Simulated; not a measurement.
# 1T-TiSe2 monolayer in a perpendicular field, part 3 of 3

Wanted: the out-of-plane response of the 1T-TiSe2 monolayer. A positive field points along +c.

Plane-wave DFT, PBE-D3(BJ), built-in PAW (set soft_1); PAW set soft_1 (the session's first sound run).

So far. Step 7 (Single point, field -0.3 V/Å): The dipole is -0.0933 e·Å. Step 8 (Response, atoms held): The induced dipole is that of a conductor 5.36 Å thick.

### Step 9. With spin-orbit coupling, k-mesh 12×12×1

This step: plane-wave DFT, PBE, fully relativistic PAW with spin-orbit coupling; PAW set soft_1.

Heavy atoms split their bands by spin-orbit coupling, so this run uses fully relativistic files and two-component states.

Input file input.yaml:

```yaml
crystal:
  lattice:
    - [3.4802322218, 0.0, 0.0]
    - [-1.7401161109, 3.0139695152, 0.0]
    - [0.0, 0.0, 21.1331243837]
  atoms:
    - { symbol: Se, position: [0.6666666667, 0.3333333333, 0.4258717186] }
    - { symbol: Ti, position: [0.0, 0.0, 0.5] }
    - { symbol: Se, position: [0.3333333333, 0.6666666667, 0.5741282814] }
kpoints:
  mp_grid: { grid: [12, 12, 1] }
  band_path:
    path: [[0, 0, 0], [0.5, 0, 0], [0.33333333, 0.33333333, 0], [0, 0, 0]]
    npoints: 16
hamiltonian:
  xc: pbe
  pseudopotentials: { kind: paw_fr, paw: { folder: soft_1 } }
magnetization:
  noncollinear: true
  spin_orbit: true
scf:
  occupations: { method: fermi_dirac, width: 0.02585 }
  convergence: { dr2_threshold: 1.0e-09 }
efield:
  axis: 3
  dipole_correction: true
  ramp_position: 0.97
  ramp_width: 0.06
  amplitude: 0
output:
  write_potential: true
  write_density: true
  volumetric_format: npy
```

Command:

```console
$ dft run input.yaml --threads 4 --pin off --max-ram 6144MiB --backend cpu --events-out ev --progress --plain --runs-dir out
```

Numbers of over 12 decimals in the logs are rounded to 6 here.

What it wrote:

```text
[...]
non-collinear run that drives no moment, with spin-orbit: no starting moment large enough to seed its density (crystal.atoms[].spin), no starting occupations that ask for one, no magnetisation constraint and no magnetic field, so the semilocal B_xc is pinned to zero
Crystal: 3 atoms, lattice volume = 221.672 Å³
Basis set: ecut = 420 eV, 4325 PW (Γ)
Bands: 54, of which v1, the nominal top of the filled ones, is band 44 counted from 1 (43 counted from 0)
Symmetry: 6 space group operations + 6 with time reversal
k-points: 19 of 144 (time reversal used)
Projection manifold: j_resolved (fully-relativistic pseudo-atomic orbitals)
[...]
SCF iter   1: F=—  HF=-13442.084437 eV  |F-HF|=—  |Δ(HF+E_count)|=         —  Δρ=2.63e-2  dr2=1.92e0  dr2_m=0.00e0 (ungated)  ethr=3.10e-3  |M|=0.00e0 ∫|m|=0.00e0 μB  |m|>n=0.0e0 m-floor=0.0e0 τ_xc=0.0e0  β_m=1.00  p=-0.000 e·Å  D=-8.77e-15 V/Å  ΔV_dip=0.00 eV  dr2_dipole=1.99e-8  V_vac-E_F(+/−)=6.56/6.56 eV  ⟨swp⟩=11.4  Hψ=5240  notcnv=0
[...]
spin=Noncollinear: LDOS preconditioning applied to the charge; magnetization (m_x, m_y, m_z) channels mix plain (no charge-response kernel on spin).
SCF iter   2: F=—  HF=-13442.403272 eV  |F-HF|=—  |Δ(HF+E_count)|=   3.19e-1  Δρ=3.33e-2  dr2=3.19e0  dr2_m=0.00e0 (ungated)  ethr=3.10e-3  |M|=0.00e0 ∫|m|=0.00e0 μB  |m|>n=0.0e0 m-floor=0.0e0 τ_xc=0.0e0  β_m=0.64  p=0.000 e·Å  D=1.22e-4 V/Å  ΔV_dip=-0.00 eV  dr2_dipole=5.51e-8  V_vac-E_F(+/−)=4.37/4.37 eV  ⟨swp⟩=3.8  Hψ=2373  notcnv=0  defer=70
[...]
SCF iter  10: F=-13441.597992 eV  HF=-13441.597992 eV  |F-HF|=3.98e-10  |Δ(HF+E_count)|=   3.79e-9  Δρ=1.93e-7  dr2=4.18e-10  dr2_m=0.00e0 (ungated)  ethr=2.27e-12  |M|=0.00e0 ∫|m|=0.00e0 μB  |m|>n=0.0e0 m-floor=0.0e0 τ_xc=0.0e0  p=0.000 e·Å  D=1.53e-6 V/Å  ΔV_dip=-0.00 eV  dr2_dipole=1.18e-10  V_vac-E_F(+/−)=5.27/5.27 eV  ⟨swp⟩=11.3  Hψ=3749  notcnv=0
SCF 1 converged in 10 iterations: F = -13441.597992 eV  dr2 = 4.18e-10
[...]
SCF converged after 10 iterations
Magnetization: |M| = 0.0000 μB,  M = (+0.0000, +0.0000, +0.0000) μB
Absolute magnetization: 0.0000 μB (∫|m|)
  site 0: m = (+0.0000, +0.0000, +0.0000) μB, |m| = 0.0000 μB  (R = 1.05 Å)
  site 1: m = (+0.0000, +0.0000, +0.0000) μB, |m| = 0.0000 μB  (R = 1.05 Å)
  site 2: m = (+0.0000, +0.0000, +0.0000) μB, |m| = 0.0000 μB  (R = 1.05 Å)
Free energy (F): -13441.597992 eV
[...]
Internal energy: -13441.595448 eV  (E = F + TS)
E sigma→0 (E₀):  -13441.596720 eV
Entropy (-TS):   -0.002544 eV (-0.848 meV/atom)
Fermi energy:    -1.006361 eV
Dipole field:    D = -0.000012 V/Å  (p = -0.000015 e·Å, saw-weighted, corrected)
Work function:   Φ+ = 5.2737 eV   Φ− = 5.2735 eV
[...]
--- Band table (eV; the first three rows and the last of 19) ---
  k-point 0: bands = [... 40 lower, -0.5438, -0.5438, -0.4748, -0.4748, -0.4711, -0.4711, -0.2203, -0.2203, ... 6 higher]
  k-point 1: bands = [... 40 lower, -1.3299, -1.3299, -0.9546, -0.9546, -0.3719, -0.3719, 0.0446, 0.0446, ... 6 higher]
  k-point 2: bands = [... 40 lower, -2.0202, -2.0202, -1.4399, -1.4399, -0.4967, -0.4967, 0.3759, 0.3759, ... 6 higher]
  k-point 18: bands = [... 40 lower, -3.3256, -3.3256, -3.3026, -3.3026, 0.2852, 0.2852, 0.4821, 0.4821, ... 6 higher]
```

It took 48 s on 4 threads of Arm Neoverse V1, shared host; peak memory 1.4 GiB; 3.1 min of CPU time.

Numbers from this step:

- energy at zero smearing: -13441.5967 eV
- work function, upper face: 5.274 eV
- dipole along the normal: -1.51e-5 e·Å

The electronic bands at the labelled points (eV, zero at the Fermi level):

```csv
point,band 41,band 42,band 43,band 44,band 45,band 46,band 47,band 48
Γ,0.46,0.46,0.53,0.53,0.54,0.54,0.79,0.79
halfway,-1.16,-1.16,-0.76,-0.76,0.29,0.29,1.54,1.54
M,-1.95,-1.95,-0.95,-0.95,-0.07,-0.07,1.49,1.49
halfway,-2.27,-2.27,-1.98,-1.98,0.73,0.73,1.55,1.55
K,-2.32,-2.32,-2.30,-2.30,1.29,1.29,1.49,1.49
halfway,-1.81,-1.81,-1.07,-1.07,0.73,0.73,1.26,1.26
Γ,0.46,0.46,0.53,0.53,0.54,0.54,0.79,0.79
```

The work function of the upper face is 5.27 eV.

### Step 10. With spin-orbit coupling, k-mesh 12×12×1, field 0.3 V/Å

The same in a field along the normal.

Changes to input.yaml since step 9:

```diff
@@ -11,5 +11,3 @@
   mp_grid: { grid: [12, 12, 1] }
-  band_path:
-    path: [[0, 0, 0], [0.5, 0, 0], [0.33333333, 0.33333333, 0], [0, 0, 0]]
-    npoints: 16
+  band_path: { path: [[0, 0, 0], [0.12, 0, 0]], npoints: 24 }
 hamiltonian:
@@ -26,5 +24,5 @@
   dipole_correction: true
-  ramp_position: 0.97
-  ramp_width: 0.06
-  amplitude: 0
+  ramp_position: 0.9446
+  ramp_width: 0.1109
+  amplitude: 0.3
 output:
```

What it wrote:

```text
[...]
Crystal: 3 atoms, lattice volume = 221.672 Å³
Basis set: ecut = 420 eV, 4325 PW (Γ)
Bands: 54, of which v1, the nominal top of the filled ones, is band 44 counted from 1 (43 counted from 0)
Symmetry: 6 space group operations + 6 with time reversal
k-points: 19 of 144 (time reversal used)
[...]
k-point 1: bands = [... 40 lower, -1.3355, -1.3325, -0.9590, -0.9585, -0.3770, -0.3748, 0.0382, 0.0423, ... 6 higher]
  k-point 2: bands = [... 40 lower, -2.0277, -2.0220, -1.4443, -1.4438, -0.5016, -0.4998, 0.3696, 0.3728, ... 6 higher]
  k-point 18: bands = [... 40 lower, -3.3583, -3.3343, -3.3012, -3.2792, 0.2811, 0.2811, 0.4776, 0.4784, ... 6 higher]
[key lines of the parts left out:]
SCF converged after 10 iterations
Magnetization: |M| = 0.0000 μB,  M = (+0.0000, +0.0000, +0.0000) μB
Free energy (F): -13441.611979 eV
Fermi energy:    -1.010359 eV
Dipole field:    D = 0.076128 V/Å  (p = 0.093259 e·Å, saw-weighted, corrected)
```

Elapsed: 39 s, on 4 threads; peak memory 1.4 GiB.

This step gave:

```yaml
energy_at_zero_smearing: -13441.6107 eV
dipole_along_the_normal: 0.09326 e·Å
```

The dipole is 0.0933 e·Å.

### Step 11. The same run with other settings: scf.algorithm = "density_mixing"

This step: plane-wave DFT, PBE-D3(BJ), built-in PAW (set soft_1).

A run with a changed input: it repeats the earlier run at 0.1 V/Å with scf.algorithm to density_mixing.

input.yaml, the sections that differ from step 10:

```yaml
kpoints:
  mp_grid: { grid: [18, 18, 1] }
  band_path:
    path: [[0, 0, 0], [0.5, 0, 0], [0.33333333, 0.33333333, 0], [0, 0, 0]]
    npoints: 16
hamiltonian:
  xc: pbe
  dispersion: d3bj
  pseudopotentials: { kind: paw, paw: { folder: soft_1 } }
scf:
  occupations: { method: fermi_dirac, width: 0.02585 }
  convergence: { dr2_threshold: 1.0e-10 }
  algorithm: density_mixing
efield:
  axis: 3
  dipole_correction: true
  ramp_position: 0.9479
  ramp_width: 0.1041
  amplitude: 0.1
# crystal, output: as in step 10
# magnetization: removed
```

What it wrote:

```text
[...]
Crystal: 3 atoms, lattice volume = 221.672 Å³
Basis set: ecut = 420 eV, 4325 PW (Γ)
Bands: 27, of which v1, the nominal top of the filled ones, is band 22 counted from 1 (21 counted from 0)
Symmetry: 6 space group operations
k-points: 37 of 324 (time reversal used)
[...]
SCF iter   1: F=—  HF=-13442.602653 eV  |F-HF|=—  |Δ(HF+E_count)|=         —  Δρ=2.64e-2  dr2=1.92e0  ethr=3.10e-3  p=0.032 e·Å  D=2.60e-2 V/Å  ΔV_dip=-0.55 eV  dr2_dipole=1.13e-5  V_vac-E_F(+/−)=7.15/5.87 eV  ⟨swp⟩=9.3  Hψ=4974  notcnv=0
[...]
SCF iter  11: F=-13442.117759 eV  HF=-13442.117759 eV  |F-HF|=4.55e-11  |Δ(HF+E_count)|=  5.57e-10  Δρ=6.29e-8  dr2=9.66e-12  ethr=1.00e-12  p=0.031 e·Å  D=2.54e-2 V/Å  ΔV_dip=-0.54 eV  dr2_dipole=6.88e-13  V_vac-E_F(+/−)=5.87/4.58 eV  ⟨swp⟩=5.6  Hψ=2878  notcnv=0
SCF 1 converged in 11 iterations: F = -13442.117759 eV  dr2 = 9.66e-12
[...]
SCF converged after 11 iterations
Free energy (F): -13442.117759 eV
[...]
Internal energy: -13442.115861 eV  (E = F + TS)
E sigma→0 (E₀):  -13442.116810 eV
Entropy (-TS):   -0.001898 eV (-0.633 meV/atom)
Fermi energy:    -0.991336 eV
Dipole field:    D = 0.025376 V/Å  (p = 0.031087 e·Å, saw-weighted, corrected)
Work function:   not extracted (applied field tilts the vacuum); planar V_es + V_field profile in the machine report
[...]
--- Band table (eV; the first three rows and the last of 37) ---
  k-point 0: bands = [... 18 lower, -3.0835, -2.5557, -0.4757, -0.4757, -0.3860, -0.3860, -0.2232, 2.5876, ... 1 higher]
  k-point 1: bands = [... 18 lower, -3.0745, -2.3862, -0.9630, -0.7975, -0.3553, -0.0835, 0.0124, 2.3856, ... 1 higher]
  k-point 2: bands = [... 18 lower, -3.0517, -2.1594, -1.7032, -1.1480, -0.4054, 0.2071, 0.2347, 1.9819, ... 1 higher]
  k-point 36: bands = [... 18 lower, -5.0073, -3.7673, -3.3347, -3.3158, 0.2824, 0.5038, 0.5039, 2.0015, ... 1 higher]
```

Run time: 10 s. Hardware: 4 threads; peak memory 0.59 GiB; 40 s of CPU time.

Numbers from this step:

```
energy at zero smearing : -13442.1168 eV
dipole along the normal : 0.03109 e·Å
```

The electronic bands at the labelled points (eV, zero at the Fermi level):

```csv
point,band 19,band 20,band 21,band 22,band 23,band 24,band 25,band 26
Γ,-2.09,-1.56,0.52,0.52,0.61,0.61,0.77,3.58
halfway,-2.77,-2.04,-1.16,-0.80,0.27,1.54,1.57,2.64
M,-2.76,-2.28,-1.95,-0.98,-0.09,1.48,1.88,3.45
halfway,-2.79,-2.60,-2.25,-2.03,0.71,1.54,1.73,2.82
K,-4.02,-2.78,-2.34,-2.32,1.27,1.50,1.50,2.99
halfway,-3.06,-2.08,-1.82,-1.09,0.71,1.25,1.75,2.62
Γ,-2.09,-1.56,0.52,0.52,0.61,0.61,0.77,3.58
```

```csv
quantity,this run,earlier run,difference
dipole along the normal (e·Å),0.03109,0.03109,0
```

The dipole moves by under 0.5 % or 5e-5 e·Å.

Of the bands kept, 3 cross the Fermi level on this path.

### Step 12. Summary of results

```yaml
gap_without_field: none
work_function_upper_face: 5.26 eV
equivalent_conductor_thickness_atoms_held: 5.36 Å
```

The induced dipole equals that of a perfect conductor 5.36 Å thick, while the outer atoms lie 3.13 Å apart. There is no gap over 0.03 eV, with or without the field. The main runs have no spin polarisation; a magnetic state could lie lower and would change these results. The field series itself is without spin-orbit coupling.

[Logs are printed without paths, hosts, clocks, repeated set-up lines and the standing remarks that a program may print on its own settings, such as how far it seeks lower states.]

[Hosts, paths, dates, database ids (printed as entryN), source tags and the programs' standing remarks are cut or masked in the printed files.]

[Maps of the electrostatic potential energy from the program leave out the sawtooth potential of an applied field or a dipole correction, so their vacuum need not be flat; planar profiles and work functions include it.]
